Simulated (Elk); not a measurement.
## Magnetic state of Mn3SnN from several starts

Wanted: the moments of Mn3SnN and the energy of each order that was tried.

Calculated with Elk 11.2.3 (patched build); PBEsol; all-electron APW+lo, Dirac cores, scalar-relativistic bands.

### 1. Starting point

Symmetry: Pm-3m, No. 221, cubic system. Conventional cell: a = 4.060 Å, b = 4.060 Å, c = 4.060 Å, α = 90.00°, β = 90.00°, γ = 90.00°. Nearest to Mn lie 2 N at 2.03 Å. Sn has 12 Mn at 2.87 Å nearest. N has 6 Mn at 2.03 Å nearest. Farther neighbours and most contacts between anions are not listed.

### 2. Run 1 (ferro +++)

Parallel moments need no larger cell; this start tests for a ferromagnetic state only.

The last three numbers of an atom's line are a seed field in its sphere. It points against the wanted moment and shrinks by the factor reducebf each loop.

elk.in reads:

```
tasks
  0
  33
  73

xctype
  22

rgkmax
  7.0

nempty
  14

swidth
  0.002

reducebf
  0.5

epsengy
  1e-05

maxscl
  100

lmaxi
  2

spinpol
  .true.

sppath
  './'

avec
  7.67228806598 0.00000000000 0.00000000000
  0.00000000000 7.67228806598 0.00000000000
  0.00000000000 0.00000000000 7.67228806598

atoms
  3
  'Mn.in'
  3
  0.0000000000 0.5000000000 0.5000000000   0.000000 0.000000 -0.105000
  0.5000000000 0.0000000000 0.5000000000   0.000000 0.000000 -0.105000
  0.5000000000 0.5000000000 0.0000000000   0.000000 0.000000 -0.105000
  'Sn.in'
  1
  0.0000000000 0.0000000000 0.0000000000   0.000000 0.000000 0.000000
  'N.in'
  1
  0.5000000000 0.5000000000 0.5000000000   0.000000 0.000000 0.000000

ngridk
  6 6 6

plot3d
  0 0 0
  1 0 0
  0 1 0
  0 0 1
  21 21 21
```

Command:

```bash
> OMP_NUM_THREADS=2 elk
```

Numbers of over 12 decimals in the logs are rounded to 6 here.

Output:

```text
┌─────────────────────────┐
│ Elk code version 11.2.3 │
└─────────────────────────┘

All units are atomic (Hartree, Bohr, etc.)

┌─────────────────────────────────────────────────┐
│ Ground-state run starting from atomic densities │
└─────────────────────────────────────────────────┘

Lattice vectors :
   7.672288066       0.000000000       0.000000000
   0.000000000       7.672288066       0.000000000
   0.000000000       0.000000000       7.672288066

Reciprocal lattice vectors :
  0.8189454375       0.000000000       0.000000000
   0.000000000      0.8189454375       0.000000000
   0.000000000       0.000000000      0.8189454375

Unit cell volume      :    451.6215967
Brillouin zone volume :   0.5492434712

Muffin-tin inner radius fraction :   0.1000000000E-01

Nuclei treated as point charges

Species : 1 (Mn)
 parameters loaded from : Mn.in
 name : manganese
 nuclear charge    :   -25.00000000
 electronic charge :    25.00000000
 atomic mass :    100145.9370
 muffin-tin radius :    2.163510876
 number of radial points in muffin-tin :    993
 inner part over the whole radius :   0.9947581548E-02
 number on inner part of muffin-tin    :    698
 approximate nuclear radius :   0.7074591925E-04
 number of mesh points to nuclear radius :    332
 atomic positions (lattice), magnetic fields (Cartesian) :
  1 :   0.00000000  0.50000000  0.50000000    0.00000000  0.00000000 -0.10500000
  2 :   0.50000000  0.00000000  0.50000000    0.00000000  0.00000000 -0.10500000
  3 :   0.50000000  0.50000000  0.00000000    0.00000000  0.00000000 -0.10500000

Species : 2 (Sn)
 parameters loaded from : Sn.in
 name : tin
 nuclear charge    :   -50.00000000
 electronic charge :    50.00000000
 atomic mass :    216395.0922
 muffin-tin radius :    2.600000000
 number of radial points in muffin-tin :   1193
 inner part over the whole radius :   0.9914297220E-02
 number on inner part of muffin-tin    :    850
 approximate nuclear radius :   0.8828114845E-04
 number of mesh points to nuclear radius :    428
 atomic positions (lattice), magnetic fields (Cartesian) :
  1 :   0.00000000  0.00000000  0.00000000    0.00000000  0.00000000  0.00000000

Species : 3 (N)
 parameters loaded from : N.in
 name : nitrogen
 nuclear charge    :   -7.000000000
 electronic charge :    7.000000000
 atomic mass :    25532.65216
 muffin-tin radius :    1.622633157
 number of radial points in muffin-tin :    593
 inner part over the whole radius :   0.9998628793E-02
 number on inner part of muffin-tin    :    406
 approximate nuclear radius :   0.4939692610E-04
 number of mesh points to nuclear radius :    171
 atomic positions (lattice), magnetic fields (Cartesian) :
  1 :   0.50000000  0.50000000  0.50000000    0.00000000  0.00000000  0.00000000

Total number of atoms per unit cell :    5
Total muffin-tin volume :    218.7765076
 ratio of muffin-tin to unit cell volume :   0.4844243703

Spin treatment :
 spin-polarised
 global magnetic field (Cartesian) :    0.000000000       0.000000000       0.000000000
 collinear magnetisation in z-direction

Number of Bravais lattice symmetries :   48
Number of crystal symmetries         :   48
Crystal has inversion symmetry
Real symmetric eigensolver will be used

k-point grid :      6     6     6
k-point offset :    0.000000000       0.000000000       0.000000000
k-point set is reduced with full crystal symmetry group
Total number of k-points :       20

Muffin-tin radius times maximum |G+k| :    7.000000000
 using average radius
Maximum |G+k| for APW functions       :    3.267008156
Maximum (1/2)|G+k|²                   :    5.336671147
Maximum |G| for potential and density :    12.00000000
Constant for pseudocharge density :    8
 order of it for each species :   15  15  15
 order of it for pair densities of each species (exact exchange by exxq0 0: 15) :   10  14   4
Radial integration step length :    1

G-vector grid sizes :     30    30    30
Number of G-vectors :    13205

Maximum angular momentum used for
 APW functions            :    8
 outer part of muffin-tin :    6
 inner part of muffin-tin :    2

Total nuclear charge    :   -132.0000000
Total core charge       :    62.00000000
Total valence charge    :    70.00000000
Total excess charge     :    0.000000000
Total electronic charge :    132.0000000

Effective Wigner radius, rₛ :   0.9347684672

Number of empty states         :     70
Total number of valence states :    212
Total number of core states    :     62

Third-order local-orbitals added for an l without core states : T
Total number of local-orbitals :     94

Exchange-correlation functional :     22     0     0
 PBEsol, Phys. Rev. Lett. 100, 136406 (2008)
 gradient requirement :    1
 generalised gradient approximation (GGA)

Smearing type :    3
 Fermi-Dirac
Smearing width :   0.2000000000E-02
Effective electronic temperature (K) :    631.5500496

Mixing type :    3
 Broyden mixing, J. Phys. A: Math. Gen. 17, L317 (1984)

Kohn-Sham potential initialised from atomic data

┌──────────────────────────────┐
│ Self-consistent loop started │
└──────────────────────────────┘

┌─────────────────┐
│ Loop number : 1 │
└─────────────────┘

Energies :
 Fermi                       :     0.217572
 sum of occupied eigenvalues :     -5775.9621485794
 electron kinetic            :      10068.056582915
 core electron kinetic       :      9465.6904037096
 Coulomb                     :     -19449.459970823
 Coulomb potential           :     -15415.505404857
 nuclear-nuclear             :     -1288.2503489816
 electron-nuclear            :     -20944.288130750
 Hartree                     :      2783.0785089093
 Madelung                    :     -11741.707268394
 xc potential                :     -428.14334601532
 xc effective B-field        :    -0.393000
 external B-field            :      0.000000
 exchange                    :     -315.76286377166
 correlation                 :     -7.243945
 electron entropic           :    -0.19201518421128E-02
 total energy                :     -9704.4121171072
 (external B-field energy excluded from total)

Density of states at Fermi energy :    140.6055222
 (states/Hartree/unit cell)

Estimated indirect band gap :   0.8812129817E-03
 from k-point 20 to k-point 15
Estimated direct band gap   :   0.3825325247E-02
 at k-point 17

Charges :
 core                        :    62.00000000
 valence                     :    70.00000000
 interstitial                :    7.428967681
 muffin-tins (core leakage)
  species : 1 (Mn)
   atom 1                    :    23.37813482     ( -0.2186785757E-06)
   atom 2                    :    23.37813482     ( -0.2186785757E-06)
   atom 3                    :    23.37813482     ( -0.2186785757E-06)
  species : 2 (Sn)
[...]
atom 1                    :    2.572136422
   atom 2                    :    2.572136422
   atom 3                    :    2.572136422
  species : 2 (Sn)
   atom 1                    :  -0.1189290371
  species : 3 (N)
   atom 1                    :  -0.6443149611E-02
 total in muffin-tins        :    7.591037081
 total moment                :    7.794869755

┌─────────────────┐
│ Loop number : 2 │
└─────────────────┘

Energies :
 Fermi                       :     0.219064
 sum of occupied eigenvalues :     -5775.9107025538
 electron kinetic            :      10065.453418125
 core electron kinetic       :      9464.6064198435
 Coulomb                     :     -19449.487110574
 Coulomb potential           :     -15415.448193790
 nuclear-nuclear             :     -1288.2503489816
 electron-nuclear            :     -20944.390676556
 Hartree                     :      2783.1539149644
 Madelung                    :     -11741.763013678
 xc potential                :     -425.56552488099
 xc effective B-field        :    -0.391961
 external B-field            :      0.000000
 exchange                    :     -315.75264995221
 correlation                 :     -7.244262
 electron entropic           :    -0.19479955088242E-02
 total energy                :     -9707.0325528845
 (external B-field energy excluded from total)

Density of states at Fermi energy :    142.5275643
 (states/Hartree/unit cell)

Estimated indirect band gap :   0.1416415703E-02
 from k-point 20 to k-point 15
Estimated direct band gap   :   0.3875233048E-02
 at k-point 17

Charges :
 core                        :    62.00000000
 valence                     :    70.00000000
 interstitial                :    7.441580289
 muffin-tins (core leakage)
  species : 1 (Mn)
   atom 1                    :    23.37681336     ( -0.2186785935E-06)
   atom 2                    :    23.37681336     ( -0.2186785935E-06)
   atom 3                    :    23.37681336     ( -0.2186785935E-06)
  species : 2 (Sn)
   atom 1                    :    47.84916264     (  0.7185959125E-04)
  species : 3 (N)
   atom 1                    :    6.578817002     (  0.1007308140E-05)
 total in muffin-tins        :    124.5584197
 total calculated charge     :    131.9994424
 total charge                :    132.0000000
 error                       :   0.5576087750E-03

Moments :
 interstitial                :   0.2042440653
 muffin-tins
  species : 1 (Mn)
   atom 1                    :    2.568596640
   atom 2                    :    2.568596640
   atom 3                    :    2.568596640
  species : 2 (Sn)
   atom 1                    :  -0.1189198433
  species : 3 (N)
   atom 1                    :  -0.8103256581E-02
 total in muffin-tins        :    7.578766820
 total moment                :    7.783010886

RMS change in Kohn-Sham potential (target) :    4.337829398     (  0.1000000000E-05)
Absolute change in total energy (target)   :    2.620435777     (  0.1000000000E-04)

[... loops 3 to 26 left out ...]

┌──────────────────┐
│ Loop number : 27 │
└──────────────────┘

Energies :
 Fermi                       :     0.345083
 sum of occupied eigenvalues :     -5764.9196206023
 electron kinetic            :      10071.134777307
 core electron kinetic       :      9466.2472878215
 Coulomb                     :     -19451.786318220
 Coulomb potential           :     -15412.448852450
 nuclear-nuclear             :     -1288.2503489816
 electron-nuclear            :     -20951.732461470
 Hartree                     :      2788.1964922322
 Madelung                    :     -11745.561891995
 xc potential                :     -423.17944942645
 xc effective B-field        :    -0.426096
 external B-field            :      0.000000
 exchange                    :     -315.64239022398
 correlation                 :     -7.249195
 electron entropic           :    -0.24909138608342E-02
 total energy                :     -9703.5456166177
 (external B-field energy excluded from total)

Density of states at Fermi energy :    190.6233131
 (states/Hartree/unit cell)

Estimated indirect band gap :   0.1116693353E-02
 from k-point 12 to k-point 19
Estimated direct band gap   :   0.2667952878E-02
 at k-point 12

Charges :
 core                        :    62.00000000
 valence                     :    70.00000000
 interstitial                :    7.705671607
 muffin-tins (core leakage)
  species : 1 (Mn)
   atom 1                    :    23.33764090     ( -0.2186799470E-06)
   atom 2                    :    23.33764090     ( -0.2186799470E-06)
   atom 3                    :    23.33764090     ( -0.2186799470E-06)
  species : 2 (Sn)
   atom 1                    :    48.29585651     (  0.6753639701E-04)
  species : 3 (N)
   atom 1                    :    5.985549188     (  0.1012073118E-05)
 total in muffin-tins        :    124.2943284
 total calculated charge     :    131.9994767
 total charge                :    132.0000000
 error                       :   0.5232669394E-03

Moments :
 interstitial                :   0.3003492023
 muffin-tins
  species : 1 (Mn)
   atom 1                    :    2.677777394
   atom 2                    :    2.677777394
   atom 3                    :    2.677777394
  species : 2 (Sn)
   atom 1                    :  -0.1283636157
  species : 3 (N)
   atom 1                    :  -0.7118164795E-01
 total in muffin-tins        :    7.833786920
 total moment                :    8.134136122

RMS change in Kohn-Sham potential (target) :   0.7515548045E-07 (  0.1000000000E-05)
Absolute change in total energy (target)   :   0.7973449101E-06 (  0.1000000000E-04)

Convergence targets achieved

┌──────────────────┐
│ Loop number : 28 │
└──────────────────┘

Energies :
 Fermi                       :     0.345083
 sum of occupied eigenvalues :     -5764.9196124069
 electron kinetic            :      10071.134784454
 core electron kinetic       :      9466.2472923582
 Coulomb                     :     -19451.786317981
 Coulomb potential           :     -15412.448850968
 nuclear-nuclear             :     -1288.2503489816
 electron-nuclear            :     -20951.732462084
 Hartree                     :      2788.1964930846
 Madelung                    :     -11745.561892497
 xc potential                :     -423.17944890620
 xc effective B-field        :    -0.426097
 external B-field            :      0.000000
 exchange                    :     -315.64239096325
 correlation                 :     -7.249194
 electron entropic           :    -0.24909071157448E-02
 total energy                :     -9703.5456098751
 (external B-field energy excluded from total)

Density of states at Fermi energy :    190.6227184
 (states/Hartree/unit cell)

Estimated indirect band gap :   0.1116933877E-02
 from k-point 12 to k-point 19
Estimated direct band gap   :   0.2668194066E-02
 at k-point 12

Charges :
 core                        :    62.00000000
 valence                     :    70.00000000
 interstitial                :    7.705671499
 muffin-tins (core leakage)
  species : 1 (Mn)
   atom 1                    :    23.33764076     ( -0.2186800589E-06)
   atom 2                    :    23.33764076     ( -0.2186800589E-06)
   atom 3                    :    23.33764076     ( -0.2186800589E-06)
  species : 2 (Sn)
   atom 1                    :    48.29585685     (  0.6753639996E-04)
  species : 3 (N)
   atom 1                    :    5.985549363     (  0.1012073486E-05)
 total in muffin-tins        :    124.2943285
 total calculated charge     :    131.9994767
 total charge                :    132.0000000
 error                       :   0.5232668282E-03

Moments :
 interstitial                :   0.3003497602
 muffin-tins
  species : 1 (Mn)
   atom 1                    :    2.677781564
   atom 2                    :    2.677781564
   atom 3                    :    2.677781564
  species : 2 (Sn)
   atom 1                    :  -0.1283636806
  species : 3 (N)
   atom 1                    :  -0.7118092335E-01
 total in muffin-tins        :    7.833800087
 total moment                :    8.134149847

┌──────────────────────────────┐
│ Self-consistent loop stopped │
└──────────────────────────────┘

Wrote STATE.OUT
```

Run time: 6.4 min. Hardware: 2 threads of Arm Neoverse V1, shared host; peak memory 0.27 GiB; 13 min of CPU time.

Spin moment in the muffin-tin sphere by atom:

| atom | spin moment in the muffin-tin sphere (μB) |
| --- | --- |
| Mn1 | 2.68 |
| Mn2 | 2.68 |
| Mn3 | 2.68 |
| Sn4 | -0.13 |
| N5 | -0.07 |

Read from the output:

- density of states at the Fermi level: 7.005 states/eV/cell
- moment between the spheres: 0.3004 μB
- magnetization: 8.134 μB
- final state: ferromagnetic

After 28 cycles the largest moment stands at 2.68 μB.

[end of part 1 of 3]

[Logs and program files are shortened in this print: banners, set-up blocks, solver, clock and traceback lines can be left out without a mark of their own.]

[Logs are printed without paths, hosts, clocks, repeated set-up lines and the standing remarks that a program may print on its own settings, such as how far it seeks lower states.]

[Hosts, paths, dates, database ids (printed as entryN), source tags and the programs' standing remarks are cut or masked in the printed files.]

[Where a cell is said to come from a database of computed structures, the database is the Materials Project.]
